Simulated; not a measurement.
# Barriers and T(E) in SiC/BP/TaC, part 5 of 5

Is SiC/BP/TaC a contact for electrons or for holes? The semiconductor is SiC zinc blende(111), undoped, with its far face capped by hydrogen, and the metal is TaC rock salt(111), with BP zinc blende(111) between them (whole bilayers). After relaxation the nearest pair at the metal is C–B at 2.46 Å, at a slant. The common net has a side of 3.097 Å, which strains the semiconductor by +0.0 %, the layer between by -3.7 % and the metal by -2.2 %, against typed lattice constants near PBE's. The first steps treat the bulk crystals alone.

PBE DFT, plane waves, PAW files (the session's first sound run).

So far, transmission at the Fermi level (a spin, zone mean): step 5 (T(E) from the semiconductor into the metal, atomic planes …) 0.00403; step 6 (34 atoms, atomic planes in the barrier 6, gap between the …) 6.0e-4. Also channels of the lower lead: step 5 0.0278.

## Step 9: The first cell with another functional

This step: LDA DFT, plane waves, PAW files; ballistic transmission by layer matching between semi-infinite leads.

System of this step: SiC/BP/TaC. The cell holds 32 atoms: 14 C, 7 Si, 2 P, 2 B, 6 Ta and 1 H. Cell: a = 3.097 Å, b = 3.097 Å, c = 53.800 Å, α = 90.0°, β = 90.0°, γ = 120.0°. Regions: left electrode, 14 atoms (7 C and 7 Si); barrier, 4 atoms (2 P and 2 B); right electrode, 13 atoms (7 C and 6 Ta). Vacuum lies along c.

The first cell is run again with another functional of like gap, which tests the alignment more than the gap.

The input, input.yaml:

```yaml
crystal:
  lattice:
    - [3.097, 0.0, 0.0]
    - [-1.5485, 2.6820806755, 0.0]
    - [0.0, 0.0, 53.799734652]
  atoms:
    - { symbol: C, position: [0.66666667, 0.33333333, 0.1505583634] }
    - { symbol: Si, position: [0.0, 0.0, 0.1623076655] }
    - { symbol: C, position: [0.0, 0.0, 0.1975599415] }
    - { symbol: Si, position: [0.33333333, 0.66666667, 0.2093092436] }
    - { symbol: C, position: [0.33333333, 0.66666667, 0.2445615196] }
    - { symbol: Si, position: [0.66666667, 0.33333333, 0.2563108217] }
    - { symbol: C, position: [0.66666667, 0.33333333, 0.2915630977] }
    - { symbol: Si, position: [0.0, 0.0, 0.3033123998] }
    - { symbol: C, position: [0.0, 0.0, 0.3385646758] }
    - { symbol: Si, position: [0.33333333, 0.66666667, 0.3503139779] }
    - { symbol: C, position: [0.33333333, 0.66666667, 0.385566254] }
    - { symbol: Si, position: [0.66666667, 0.33333333, 0.3973155561] }
    - { symbol: C, position: [0.66666667, 0.33333333, 0.4329046563] }
    - { symbol: Si, position: [0.0, 0.0, 0.443989518] }
    - { symbol: P, position: [0.0, 0.0, 0.4866339616] }
    - { symbol: B, position: [0.33333333, 0.66666667, 0.4992280662] }
    - { symbol: P, position: [0.33333333, 0.66666667, 0.535913107] }
    - { symbol: B, position: [0.66666667, 0.33333333, 0.5482253687] }
    - { symbol: C, position: [0.0, 0.0, 0.5797639022] }
    - { symbol: Ta, position: [0.33333333, 0.66666667, 0.6015389446] }
    - { symbol: C, position: [0.66666667, 0.33333333, 0.6259497085] }
    - { symbol: Ta, position: [0.0, 0.0, 0.650343521] }
    - { symbol: C, position: [0.33333333, 0.66666667, 0.6747373336] }
    - { symbol: Ta, position: [0.66666667, 0.33333333, 0.6991311462] }
    - { symbol: C, position: [0.0, 0.0, 0.7235249587] }
    - { symbol: Ta, position: [0.33333333, 0.66666667, 0.7479187713] }
    - { symbol: C, position: [0.66666667, 0.33333333, 0.7723125839] }
    - { symbol: Ta, position: [0.0, 0.0, 0.7967063964] }
    - { symbol: C, position: [0.33333333, 0.66666667, 0.821100209] }
    - { symbol: Ta, position: [0.66666667, 0.33333333, 0.8454940215] }
    - { symbol: C, position: [0.0, 0.0, 0.8698878341] }
    - { symbol: H, position: [0.66666667, 0.33333333, 0.1301121659] }
kpoints:
  mp_grid: { grid: [12, 12, 1] }
scf:
  occupations: { method: fermi_dirac, width: 0.1 }
  max_iter: 150
hamiltonian:
  xc: lda
efield:
  axis: 3
  dipole_correction: true
output:
  transmission:
    kmesh: [18, 18]
    e_range: [-2.5, 2.5]
    de: 0.05
    leads: [[5, 7], [24, 26]]
  dos: { projected: true, e_range: [-6, 5], de: 0.05 }
  write_potential: true
  write_density: true
  volumetric_format: npy
```

Command:

```
$ dft run input.yaml --threads 4 --pin off --max-ram 16384MiB --backend cpu --events-out ev --progress --plain --runs-dir out
```

Numbers of over 12 decimals in the logs are rounded to 6 here.

Output:

```text
[...]
Crystal: 32 atoms, lattice volume = 446.882 Å³
Basis set: ecut = 420 eV, 8675 PW (Γ)
Bands: 122, of which v1, the nominal top of the filled ones, is band 90 counted from 1 (89 counted from 0)
Symmetry: 6 space group operations
[...]
k-points: 19 of 144 (time reversal used)
[...]
SCF iter   1: F=—  HF=-67531.127184 eV  |F-HF|=—  |Δ(HF+E_count)|=         —  Δρ=9.58e-3  dr2=1.19e1  ethr=1.77e-3  p=-0.157 e·Å  D=-6.34e-2 V/Å  ΔV_dip=3.41 eV  dr2_dipole=6.35e0  V_vac-E_F(+/−)=6.46/3.00 eV  ⟨swp⟩=8.5  Hψ=12634  notcnv=0  defer=72
[...]
SCF iter  18: F=-67530.843621 eV  HF=-67530.843622 eV  |F-HF|=1.81e-7  |Δ(HF+E_count)|=  7.42e-10  Δρ=1.00e-6  dr2=7.24e-8  ethr=5.59e-11  p=-0.180 e·Å  D=-7.30e-2 V/Å  ΔV_dip=3.93 eV  dr2_dipole=1.14e-7  V_vac-E_F(+/−)=6.89/2.96 eV  ⟨swp⟩=16.7  Hψ=10370  notcnv=0
[...]
SCF 1 converged in 18 iterations: F = -67530.843621 eV  dr2 = 7.24e-8
[...]
transmission: 161 of 1591 steps passed
transmission: 321 of 1591 steps passed
[...]
transmission: 1591 of 1591 steps passed
[...]
SCF converged after 18 iterations
Free energy (F): -67530.843621 eV
[...]
Internal energy: -67530.646673 eV  (E = F + TS)
E sigma→0 (E₀):  -67530.745147 eV
Entropy (-TS):   -0.196948 eV (-6.155 meV/atom)
Fermi energy:    9.166186 eV
Dipole field:    D = -0.073294 V/Å  (p = -0.181008 e·Å, saw-weighted, corrected)
Work function:   Φ+ = 6.9001 eV   Φ− = 2.9571 eV
[...]
--- Band table (eV; the first three rows and the last of 19) ---
  k-point 0: bands = [... 86 lower, 8.9654, 8.9654, 9.0263, 9.0263, 9.2870, 9.6689, 9.6689, 9.8497, ... 28 higher]
  k-point 1: bands = [... 86 lower, 8.4406, 8.6740, 9.1063, 9.2686, 9.6417, 9.7556, 10.0206, 10.1257, ... 28 higher]
  k-point 2: bands = [... 86 lower, 8.2092, 8.5252, 8.7214, 9.1095, 9.4083, 9.9113, 9.9377, 10.1368, ... 28 higher]
  k-point 18: bands = [... 86 lower, 8.1364, 8.5211, 9.7002, 10.2442, 10.2585, 10.2799, 10.8765, 10.9253, ... 28 higher]
--- Transmission ---
  basis      : 73 plane waves across, 43 finite elements along
  points     : 37, standing for a mesh of 18 x 18
[...]
channels       : 2.777778e-2 a spin
[...]
slowest decay  : 0.0795 /Å at (0.4444, 0.0556)
[...]
channels       : 1.203704e0 a spin
[...]
slowest decay  : 0.3051 /Å at (0.3333, 0.3333)
  junction   : crystal 0 to crystal 1, 16.95 to 37.74 Å
    transmission   : 4.142790e-3 a spin
[...]
```

Run time: 1.7 min. Hardware: 4 threads of Intel Xeon Platinum 8488C (Sapphire Rapids), shared host; peak memory 2.2 GiB; 6.5 min of CPU time.

Numbers from this step:

- free energy: -67530.8436 eV
- Fermi energy: 9.166 eV
- transmission at the Fermi level (a spin, zone mean): 0.004143
- channels of the lower lead: 0.02778
- potential step in the lower lead: 125.8 meV
- potential step in the upper lead: 76 meV

One spin. Transmission, zone mean against energy, zero at the Fermi level:

| energy (eV) | transmission, zone mean |
| --- | --- |
| -2.400 | 0.0591 |
| -2.200 | 0.0609 |
| -2.100 | 0.0766 |
| -2.000 | 0.0609 |
| -1.900 | 0.0751 |
| -1.800 | 0.0598 |
| -1.600 | 0.0161 |
| -1.400 | 0 |
| -1.200 | 0 |
| -1.000 | 0 |
| -0.800 | 0 |
| -0.600 | 0 |
| -0.400 | 0 |
| -0.200 | 0 |
| 0.000 | 0.00414 |
| 0.200 | 0.0109 |
| 0.400 | 0.0143 |
| 0.600 | 0.0196 |
| 0.800 | 0.0228 |
| 1.000 | 0.0373 |
| 1.200 | 0.0475 |
| 1.400 | 0.0769 |
| 1.600 | 0.155 |
| 1.700 | 0.190 |
| 1.800 | 0.164 |
| 2.000 | 0.165 |
| 2.200 | 0.207 |
| 2.350 | 0.275 |
| 2.400 | 0.261 |

One spin. Table of open channels, zone mean by energy, zero at the Fermi level:

```csv
energy (eV),lower lead,upper lead
-2.50,1.05,0.519
-2.35,0.824,0.426
-2.25,0.731,0.407
-2.10,0.583,0.296
-1.95,0.435,0.333
-1.80,0.306,0.361
-1.70,0.231,0.395
-1.55,0.120,0.534
-1.40,0,0.664
-1.30,0,0.682
-1.15,0,0.824
-1.00,0,0.861
-0.90,0,0.861
-0.75,0,0.972
-0.60,0,1.02
-0.45,0,1.06
-0.35,0,1.07
-0.20,0,1.15
-0.05,0.00926,1.17
0.00,0.0278,1.20
0.05,0.0278,1.24
0.20,0.0648,1.31
0.35,0.120,1.37
0.45,0.120,1.37
0.60,0.176,1.43
0.75,0.176,1.41
0.90,0.213,1.64
1.00,0.306,1.65
1.15,0.306,1.77
1.30,0.343,1.78
1.40,0.361,1.80
1.55,0.472,1.58
1.70,0.528,1.86
1.80,0.565,1.88
1.95,0.602,2.02
2.10,0.639,2.08
2.25,0.713,2.15
2.35,0.806,2.23
2.50,0.898,2.15
```

Transmission over k1 and k2. At 0.0000 eV from the Fermi level.

Values, 12 rows by 16 columns, each cell a mean:
```
0.009 0.062 0.000 0.000 0.000 0.000 0.000 0.000 0.071 0.000 0.000 0.000 0.000 0.000 0.000 0.000
0.000 0.000 0.000 0.000 0.000 0.000 0.000 0.000 0.000 0.000 0.000 0.000 0.000 0.000 0.000 0.000
0.000 0.000 0.000 0.000 0.000 0.000 0.000 0.000 0.000 0.000 0.000 0.000 0.000 0.000 0.000 0.000
0.000 0.000 0.000 0.000 0.000 0.000 0.000 0.000 0.000 0.000 0.000 0.000 0.000 0.000 0.000 0.000
0.000 0.000 0.000 0.000 0.000 0.000 0.000 0.000 0.000 0.000 0.000 0.000 0.000 0.000 0.000 0.000
0.132 0.062 0.000 0.000 0.000 0.000 0.000 0.000 0.000 0.000 0.000 0.000 0.000 0.000 0.000 0.071
0.000 0.000 0.000 0.000 0.000 0.000 0.000 0.000 0.000 0.000 0.000 0.000 0.000 0.000 0.000 0.000
0.000 0.000 0.000 0.000 0.000 0.000 0.000 0.000 0.000 0.000 0.000 0.000 0.000 0.000 0.000 0.000
0.000 0.000 0.000 0.000 0.000 0.000 0.000 0.000 0.000 0.000 0.000 0.000 0.000 0.000 0.000 0.000
0.000 0.000 0.000 0.000 0.000 0.000 0.000 0.000 0.000 0.000 0.000 0.000 0.000 0.000 0.000 0.000
0.000 0.000 0.000 0.000 0.000 0.000 0.000 0.000 0.036 0.000 0.000 0.000 0.000 0.000 0.000 0.036
0.123 0.000 0.000 0.000 0.000 0.000 0.000 0.000 0.158 0.000 0.000 0.000 0.000 0.000 0.000 0.036
```
Columns: k1 (b1) from -0.5 to 0.444; rows upwards: k2 (b2) from -0.5 to 0.444.

Projected DOS an atom over height of the atomic layer and energy from the Fermi level. Layers: H C Si C Si C Si C Si C Si C Si C Si P B P B C Ta C Ta C Ta C Ta C Ta C Ta C; projections on atoms miss part of the total, and the computed bands can run out at the top of the range; a column is the mean of 2 neighbouring layers, the last of those left over.

Values in states/eV, 22 rows by 16 columns, each cell a mean:
```
0.14 0.33 0.24 0.22 0.25 0.27 0.30 0.53 0.40 0.33 0.92 0.38 0.33 0.28 0.45 1.06
0.18 0.33 0.27 0.29 0.28 0.28 0.29 0.41 0.31 0.33 0.86 0.73 0.68 0.67 0.74 0.69
0.19 0.33 0.29 0.27 0.27 0.26 0.33 0.43 0.28 0.28 0.65 0.84 0.91 0.87 0.91 0.52
0.18 0.28 0.34 0.39 0.37 0.33 0.37 0.55 0.31 0.26 0.51 0.74 0.84 0.83 0.70 0.52
0.17 0.17 0.16 0.15 0.18 0.23 0.25 0.36 0.25 0.35 0.75 0.79 0.76 0.79 0.84 0.79
0.09 0.14 0.17 0.17 0.16 0.18 0.25 0.37 0.25 0.37 0.51 0.66 0.64 0.63 0.62 0.57
0.02 0.08 0.10 0.09 0.11 0.14 0.18 0.27 0.16 0.30 0.37 0.52 0.51 0.46 0.37 0.42
0.01 0.06 0.09 0.08 0.08 0.08 0.10 0.17 0.10 0.27 0.32 0.39 0.44 0.53 0.41 0.35
0.01 0.03 0.05 0.06 0.06 0.07 0.12 0.14 0.07 0.26 0.30 0.33 0.37 0.38 0.39 0.35
0.00 0.00 0.01 0.01 0.03 0.05 0.07 0.08 0.05 0.28 0.24 0.29 0.36 0.32 0.39 0.57
0.00 0.00 0.00 0.00 0.01 0.01 0.02 0.02 0.04 0.30 0.24 0.28 0.28 0.29 0.33 0.90
0.00 0.00 0.00 0.00 0.00 0.00 0.01 0.05 0.16 0.94 0.50 0.34 0.30 0.32 0.26 0.71
0.03 0.02 0.01 0.01 0.00 0.01 0.01 0.05 0.20 0.64 0.37 0.20 0.18 0.16 0.18 0.86
0.19 0.15 0.15 0.14 0.11 0.06 0.05 0.11 0.26 0.40 0.26 0.16 0.15 0.14 0.14 0.49
0.24 0.31 0.35 0.34 0.29 0.20 0.11 0.16 0.27 0.25 0.19 0.17 0.19 0.18 0.16 0.40
0.34 0.54 0.57 0.54 0.48 0.39 0.22 0.24 0.33 0.29 0.22 0.19 0.20 0.22 0.22 0.83
0.34 0.58 0.52 0.49 0.56 0.53 0.42 0.34 0.39 0.36 0.42 0.33 0.24 0.28 0.28 0.32
0.32 0.63 0.47 0.55 0.51 0.55 0.51 0.44 0.45 0.39 0.65 0.40 0.45 0.39 0.55 0.36
0.32 0.60 0.52 0.57 0.55 0.55 0.47 0.46 0.47 0.44 1.09 0.87 0.72 0.76 1.14 0.54
0.33 0.47 0.56 0.49 0.54 0.56 0.62 0.46 0.47 0.35 1.03 1.60 1.61 1.63 1.32 0.30
0.37 0.36 0.39 0.37 0.38 0.45 0.52 0.40 0.43 0.31 0.50 0.73 0.94 0.86 0.81 0.21
0.37 0.31 0.34 0.36 0.36 0.36 0.39 0.40 0.45 0.29 0.42 0.42 0.33 0.38 0.43 0.15
```
Columns: height of the atomic layer (Å) from 7.55 to 46.1 (not evenly spaced); rows upwards: energy from the Fermi level (eV) from -6 to 5.

The semiconductor's channels close between -1.50 and -0.10 eV. In the worse lead the potential repeats within 126 meV, which the program flags as too much for a lead, so a field runs through the lead, as a polar stacking gives, or the lead is short. At one or more of this run's solves the program warned of density in the dipole ramp over its bound, where dipole, forces and levels can be off.

## Step 10: A repeat with changed settings

This step: PBE DFT, plane waves, PAW files; ballistic transmission by layer matching between semi-infinite leads; changed: output.transmission.kmesh = [4, 4].

It is meant to test whether the mesh across the current is converged. Where the input is shown as a difference, that is against the step before, not the twin.

input.yaml, as its differences from that of step 9:

```diff
@@ -44,3 +44,3 @@
 hamiltonian:
-  xc: lda
+  xc: pbe
 efield:
@@ -50,3 +50,3 @@
   transmission:
-    kmesh: [18, 18]
+    kmesh: [4, 4]
     e_range: [-2.5, 2.5]
```

Output:

```text
[...]
Crystal: 32 atoms, lattice volume = 446.882 Å³
Basis set: ecut = 420 eV, 8675 PW (Γ)
Bands: 122, of which v1, the nominal top of the filled ones, is band 90 counted from 1 (89 counted from 0)
Symmetry: 6 space group operations
[...]
k-points: 19 of 144 (time reversal used)
[...]
SCF iter   1: F=—  HF=-69400.757154 eV  |F-HF|=—  |Δ(HF+E_count)|=         —  Δρ=1.04e-2  dr2=1.68e1  ethr=1.77e-3  p=-0.157 e·Å  D=-6.34e-2 V/Å  ΔV_dip=3.41 eV  dr2_dipole=7.52e0  V_vac-E_F(+/−)=6.13/2.68 eV  ⟨swp⟩=8.6  Hψ=12832  notcnv=0  defer=68
[...]
SCF iter  15: F=-69400.447812 eV  HF=-69400.447812 eV  |F-HF|=2.63e-8  |Δ(HF+E_count)|=   4.82e-8  Δρ=1.38e-6  dr2=3.01e-8  ethr=5.59e-11  p=-0.179 e·Å  D=-7.25e-2 V/Å  ΔV_dip=3.90 eV  dr2_dipole=4.25e-9  V_vac-E_F(+/−)=6.66/2.76 eV  ⟨swp⟩=18.5  Hψ=10245  notcnv=0
[...]
SCF 1 converged in 15 iterations: F = -69400.447812 eV  dr2 = 3.01e-8
[...]
transmission: 20 of 172 steps passed
transmission: 36 of 172 steps passed
[...]
transmission: 172 of 172 steps passed
[...]
SCF converged after 15 iterations
Free energy (F): -69400.447812 eV
[...]
Internal energy: -69400.251117 eV  (E = F + TS)
E sigma→0 (E₀):  -69400.349465 eV
Entropy (-TS):   -0.196695 eV (-6.147 meV/atom)
Fermi energy:    9.447914 eV
Dipole field:    D = -0.072464 V/Å  (p = -0.178958 e·Å, saw-weighted, corrected)
Work function:   Φ+ = 6.6629 eV   Φ− = 2.7646 eV
[...]
--- Band table (eV; the first three rows and the last of 19) ---
  k-point 0: bands = [... 86 lower, 9.2496, 9.2496, 9.3277, 9.3277, 9.5547, 9.9376, 9.9376, 10.1239, ... 28 higher]
  k-point 1: bands = [... 86 lower, 8.7247, 8.9649, 9.4046, 9.5391, 9.9270, 10.0286, 10.3332, 10.4091, ... 28 higher]
  k-point 2: bands = [... 86 lower, 8.4805, 8.8266, 9.0022, 9.4156, 9.6852, 10.2211, 10.2242, 10.4141, ... 28 higher]
  k-point 18: bands = [... 86 lower, 8.4056, 8.7799, 9.9974, 10.5298, 10.5463, 10.5669, 11.1712, 11.2283, ... 28 higher]
--- Transmission ---
  basis      : 73 plane waves across, 43 finite elements along
  points     : 4, standing for a mesh of 4 x 4
[...]
channels       : 1.875000e-1 a spin
[...]
slowest decay  : 0.2501 /Å at (0.0000, 0.0000)
[...]
channels       : 1.500000e0 a spin
[...]
junction   : crystal 0 to crystal 1, 16.95 to 37.74 Å
    transmission   : 3.777868e-2 a spin
[...]
```

Wall time 50 s (4 threads); peak memory 2.2 GiB; 3.3 min of CPU time.

This number moved little. The mean transmission between -2.50 and +2.50 eV is 0.0585 against 0.0593 in the twin: a change of -1 %, at 0.53 times the CPU time.

The two runs compared:

```csv
quantity,this run,sound run,difference
"transmission at the Fermi level (a spin, zone mean)",0.037779,0.0040342,0.0337
channels of the lower lead,0.1875,0.027778,0.160
channels of the upper lead,1.5,1.2037,0.296
```

The two runs differ clearly in the transmission at the Fermi level (a spin, zone mean): 0.0378 against 0.00403.

## Step 11: Outcome

```
valence edge of the semiconductor lead against the Fermi level, 4 planes    : -1.55 eV
conduction edge of the semiconductor lead against the Fermi level, 4 planes : -0.10 eV
valence edge of the semiconductor lead against the Fermi level, 6 planes    : -1.50 eV
conduction edge of the semiconductor lead against the Fermi level, 6 planes : -0.10 eV
valence edge of the semiconductor lead against the Fermi level, 8 planes    : -1.50 eV
conduction edge of the semiconductor lead against the Fermi level, 8 planes : -0.05 eV
valence edge of the semiconductor lead against the Fermi level, LDA         : -1.50 eV
conduction edge of the semiconductor lead against the Fermi level, LDA      : -0.10 eV
```

What this shows: The metal's Fermi level lies at the conduction edge of the semiconductor (edges at -1.55 and -0.10 eV), so no Schottky barrier is left for electrons in the semiconductor, and the layer between limits the current. The edges are read from the typed mesh and energy grid, to 0.05 eV at best; the semiconductor's potential still steps by 126 meV a period, so they depend on where the lead is cut. Adding 4 atomic planes to the layer under the metal moves the conduction edge by +0.05 eV, about one grid step or less. LDA moves the edges to -1.50 and -0.10 eV, 1.40 eV apart on the grid against 1.45 eV. The semiconductor is undoped and only a few nanometres thick, with its far face capped by hydrogen. A semilocal functional narrows gaps, and the two barriers add up to the gap, so their sum is too small. No spin-orbit coupling, phonons, disorder or image charges enter; the interfaces are ordered, one cell wide and lattice-matched by strain. Semilocal gaps are too small, which can bring a band edge of the barrier nearer to the Fermi level than it is.

[Logs are printed without paths, hosts, clocks, repeated set-up lines and the standing remarks that a program may print on its own settings, such as how far it seeks lower states.]

[Hosts, paths, dates, database ids (printed as entryN), source tags and the programs' standing remarks are cut or masked in the printed files.]
